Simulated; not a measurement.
# Scatterers in a Pb chain started as a strip of triangles, part 4 of 4

Wanted: T(E), conductance and thermopower of the chain with each of a few defects.

DFT LDA, plane waves, PAW; relaxation of a chain's period (the session's first sound run).

So far, conductance of the junction (G₀): step 5 (transmission between the leads) 0.847. Also conductance of the lead as this run defines it (G₀): step 3 (the perfect wire) 2.33.

### 7. The same system on other settings: output.transmission.temperature = 900.0

This step: DFT LDA, plane waves, PAW; transmission of a junction in a chain; changed: output.transmission.temperature = 900.0.

The atoms of the transmission run (one Pb replaced by Mo) are kept and the input is varied, to see whether the result depends on it. The ELF is not written this time.

input.yaml reads:

```yaml
crystal:
  lattice:
    - [9.0, 0.0, 0.0]
    - [0.0, 7.5, 0.0]
    - [0.0, 0.0, 27.8547801871]
  atoms:
    - { symbol: Pb, position: [0.350023945, 0.5, -1.0e-10] }
    - { symbol: Pb, position: [0.649976055, 0.5, 0.0555555559] }
    - { symbol: Pb, position: [0.350023945, 0.5, 0.1111111109] }
    - { symbol: Pb, position: [0.649976055, 0.5, 0.1666666669] }
    - { symbol: Pb, position: [0.350023945, 0.5, 0.2222222219] }
    - { symbol: Pb, position: [0.649976055, 0.5, 0.2777777779] }
    - { symbol: Pb, position: [0.3946800632, 0.5, 0.3481302677] }
    - { symbol: Pb, position: [0.7060149459, 0.5, 0.3915345213], spin: -0.05 }
    - { symbol: Mo, position: [0.4356475162, 0.5, 0.4459887883], spin: 1.84 }
    - { symbol: Pb, position: [0.7070827589, 0.5, 0.4991738507], spin: -0.05 }
    - { symbol: Pb, position: [0.3963795601, 0.5, 0.5436805195] }
    - { symbol: Pb, position: [0.6545201904, 0.5, 0.6139230991] }
    - { symbol: Pb, position: [0.350023945, 0.5, 0.6666666669] }
    - { symbol: Pb, position: [0.649976055, 0.5, 0.7222222219] }
    - { symbol: Pb, position: [0.350023945, 0.5, 0.7777777779] }
    - { symbol: Pb, position: [0.649976055, 0.5, 0.8333333329] }
    - { symbol: Pb, position: [0.350023945, 0.5, 0.8888888889] }
    - { symbol: Pb, position: [0.649976055, 0.5, 0.9444444444] }
magnetization:
  spin_polarized: true
kpoints:
  mp_grid: { grid: [1, 1, 5] }
scf:
  occupations: { method: fermi_dirac, width: 0.05 }
hamiltonian:
  xc: lda
output:
  transmission:
    e_range: [-2, 2]
    de: 0.035
    kmesh: [1, 1]
    reduced_basis: true
    leads: [[16, 0]]
    temperature: 900.0
  dos: { projected: true, e_range: [-4, 3] }
  write_potential: true
  write_density: true
  volumetric_format: npy
```

Command:

```sh
$ dft run input.yaml --threads 4 --pin off --max-ram 8192MiB --backend cpu --events-out ev --progress --plain --runs-dir out
```

Numbers of over 12 decimals in the logs are rounded to 6 here.

Output:

```text
[...]
Crystal: 18 atoms, lattice volume = 1880.198 Å³
Basis set: ecut = 420 eV, 36819 PW (Γ)
Bands: 153, of which v1, the nominal top of the filled ones, is band 126 counted from 1 (125 counted from 0)
Symmetry: 2 space group operations
[...]
k-points: 3 of 5 (time reversal used)
[...]
Starting moments: Σ|m| = 1.94 μB on 3 of 18 sites
[...]
SCF iter  10: F=-202063.205295 eV  HF=-202063.205295 eV  |F-HF|=5.53e-9  |Δ(HF+E_count)|=   1.11e-9  Δρ=4.11e-7 (↑3.33e-7 ↓4.11e-7)  dr2=1.00e-8  dr2_m=1.21e-9  M=2.116 μB ∫|m|=3.419 μB  ethr=1.73e-11  ⟨swp⟩=9.8  Hψ=4455  notcnv=0
SCF 1 converged in 10 iterations: F = -202063.205295 eV  dr2 = 1.00e-8
[...]
transmission: 70 of 420 steps passed
transmission: 105 of 420 steps passed
[...]
transmission: 420 of 420 steps passed
[...]
SCF converged after 10 iterations
Magnetization: 2.1156 μB (127.0578 up, 124.9422 down)
Absolute magnetization: 3.4315 μB (∫|ρ↑−ρ↓|, with the PAW one-centre terms)
[...]
Per-site moments (μB) at R_I (Å): [(-0.00568922, 1.276677), (-0.010666, 1.276677), (-0.0016657, 1.276677), (-0.012403, 1.276677), (-0.013526, 1.276677), (0.0077462, 1.245689), (-0.00439384, 1.134644), (-0.051267, 1.182782), (1.827482, 1.131915), (-0.053059, 1.178521), (-0.00462622, 1.131915), (0.00714289, 1.244482), (-0.012896, 1.276677), (-0.011917, 1.244482), (-0.00155268, 1.276677), (-0.010541, 1.276677), (-0.00682582, 1.276677), (-0.00138988, 1.276677)]
Free energy (F): -202063.205295 eV
[...]
Internal energy: -202063.150640 eV  (E = F + TS)
E sigma→0 (E₀):  -202063.177967 eV
Entropy (-TS):   -0.054655 eV (-3.036 meV/atom)
Fermi energy:    0.036521 eV
[...]
--- Band table (eV; the first three rows and the last of 6) ---
  k-point 0 ↑: bands = [... 122 lower, -0.5284, -0.3893, -0.3462, -0.2931, -0.2806, -0.0696, 0.4933, 0.5421, ... 23 higher]
  k-point 1 ↑: bands = [... 122 lower, -0.5973, -0.4380, -0.4018, -0.2506, -0.1186, 0.0753, 0.4479, 0.4628, ... 23 higher]
  k-point 2 ↑: bands = [... 122 lower, -0.5946, -0.5533, -0.4178, -0.3118, 0.0580, 0.2161, 0.2626, 0.5626, ... 23 higher]
  k-point 2 ↓: bands = [... 122 lower, -0.3167, -0.1639, -0.1478, 0.3638, 0.3835, 0.5303, 0.5928, 0.7610, ... 23 higher]
--- Transmission ---
  basis      : 595 plane waves across, 35 finite elements along
  points     : 1, standing for a mesh of 1 x 1
[...]
filled         : 21.4 meV over the level at which it is neutral
    channels       : 2.000000e0 up, 2.000000e0 down
[...]
junction   : crystal 0 to crystal 0, -0.08 to 24.68 Å
    transmission   : 1.362492e0 up, 2.644352e-1 down
[...]
conductance    : 1.2291e14 S/m² at 900 K (1.2294e14 on every other energy)
[...]
resistance     : 3.8744e-3 Ω µm² beyond half of each lead's own
```

Elapsed: 1.7 min, on 4 threads of AMD EPYC 9R45, shared host; peak memory 5.7 GiB; 5.5 min of CPU time.

Numbers from this step:

* conductance of the junction: 1.071 G₀

Transmission against energy, zero at the Fermi level:

| energy (eV) | spin up | spin down |
| --- | --- | --- |
| -2.000 | 1.87 | 1.87 |
| -1.895 | 1.86 | 1.88 |
| -1.790 | 1.83 | 1.87 |
| -1.685 | 1.76 | 1.86 |
| -1.615 | 1.89 | 1.87 |
| -1.510 | 2.94 | 1.91 |
| -1.405 | 3.10 | 1.99 |
| -1.335 | 3.22 | 2.09 |
| -1.300 | 3.19 | 2.15 |
| -1.195 | 2.66 | 2.42 |
| -1.090 | 2.45 | 2.66 |
| -1.020 | 2.33 | 2.71 |
| -0.985 | 2.25 | 2.70 |
| -0.915 | 2.08 | 2.62 |
| -0.810 | 1.98 | 2.44 |
| -0.705 | 2.06 | 2.28 |
| -0.600 | 2.34 | 2.17 |
| -0.495 | 2.47 | 2.10 |
| -0.425 | 2.49 | 2.05 |
| -0.390 | 2.48 | 2.03 |
| -0.285 | 2.38 | 1.94 |
| -0.215 | 2.24 | 1.84 |
| -0.110 | 1.86 | 1.37 |
| -0.005 | 1.36 | 0.264 |
| 0.100 | 1.27 | 0.293 |
| 0.205 | 1.16 | 0.408 |
| 0.310 | 0.971 | 0.581 |
| 0.415 | 1.31 | 0.749 |
| 0.485 | 1.75 | 0.919 |
| 0.590 | 1.88 | 1.14 |
| 0.695 | 1.85 | 1.66 |
| 0.800 | 1.64 | 1.94 |
| 0.905 | 1.11 | 1.91 |
| 1.010 | 1.00 | 0.909 |
| 1.115 | 1.35 | 1.66 |
| 1.185 | 1.66 | 0.891 |
| 1.290 | 2.31 | 1.86 |
| 1.395 | 3.09 | 2.40 |
| 1.500 | 3.40 | 2.53 |
| 1.605 | 3.36 | 2.59 |
| 1.710 | 3.33 | 2.67 |
| 1.815 | 3.34 | 3.23 |
| 1.885 | 3.37 | 3.56 |
| 1.955 | 3.40 | 3.52 |

Table of open channels of the lead by energy, zero at the Fermi level:

| energy (eV) | spin up | spin down |
| --- | --- | --- |
| -2.00 | 2 | 2 |
| -1.90 | 2 | 2 |
| -1.79 | 2 | 2 |
| -1.69 | 3 | 3 |
| -1.58 | 4 | 4 |
| -1.48 | 4 | 4 |
| -1.37 | 4 | 4 |
| -1.23 | 4 | 4 |
| -1.12 | 4 | 4 |
| -1.02 | 4 | 4 |
| -0.92 | 4 | 4 |
| -0.81 | 4 | 4 |
| -0.70 | 4 | 4 |
| -0.60 | 4 | 4 |
| -0.49 | 4 | 4 |
| -0.39 | 4 | 4 |
| -0.28 | 4 | 4 |
| -0.18 | 4 | 4 |
| -0.07 | 4 | 2 |
| -0.01 | 2 | 2 |
| 0.07 | 2 | 2 |
| 0.17 | 2 | 2 |
| 0.28 | 2 | 2 |
| 0.38 | 2 | 2 |
| 0.48 | 3 | 3 |
| 0.59 | 3 | 3 |
| 0.69 | 3 | 3 |
| 0.80 | 3 | 3 |
| 0.91 | 3 | 3 |
| 1.01 | 3 | 3 |
| 1.11 | 3 | 3 |
| 1.22 | 3 | 3 |
| 1.36 | 5 | 5 |
| 1.47 | 5 | 5 |
| 1.57 | 5 | 5 |
| 1.68 | 5 | 5 |
| 1.78 | 5 | 5 |
| 1.89 | 5 | 5 |
| 1.99 | 5 | 5 |

It took 1.7 min against 1.7 min for the run it varies, and the conductance is 1.07 G₀ against 0.847 G₀.

Side by side:

| quantity | this run | the run it varies | difference |
| --- | --- | --- | --- |
| conductance of the junction (G₀) | 1.0708 | 0.84676 | 0.224 |

The two runs differ clearly in the conductance of the junction: 1.07 G₀ against 0.847 G₀.

### 8. Results

* conductance of the perfect wire: 2.33 G₀
* conductance, one Pb replaced by Mo: 0.847 G₀
* thermopower, one Pb replaced by Mo: 17.0 μV/K
* spin polarisation of T at the Fermi level, one Pb replaced by Mo: 67.4 %

Summed over the computed window, 57 % of the lead's open channels pass the defect; the conductance at 300 K is 0.847 G₀. With one Pb replaced by Mo, 40 % of the conductance of that run's own lead (2.10 G₀) is left, but 36 % of the perfect wire's own run (2.33 G₀): the two leads differ, so the share is not well defined. Transport is coherent and elastic here: the atoms are frozen, so scattering by vibrations plays no part. The free region is short: held atoms still bear up to 0.4 eV/Å after a relaxation, and in that cell it isn't centred on the defect. Spin-orbit coupling is left out, which matters for the bands of heavy atoms. No search over magnetic orders was made; another may lie lower. In 2 runs the program finds the step of the lead's Hamiltonian too large, so longer leads may change the transmission. One term of the program's error estimate for a conductance, of a junction or of the perfect wire, reaches 62 % in this session.

[Logs are printed without paths, hosts, clocks, repeated set-up lines and the standing remarks that a program may print on its own settings, such as how far it seeks lower states.]

[Hosts, paths, dates, database ids (printed as entryN), source tags and the programs' standing remarks are cut or masked in the printed files.]
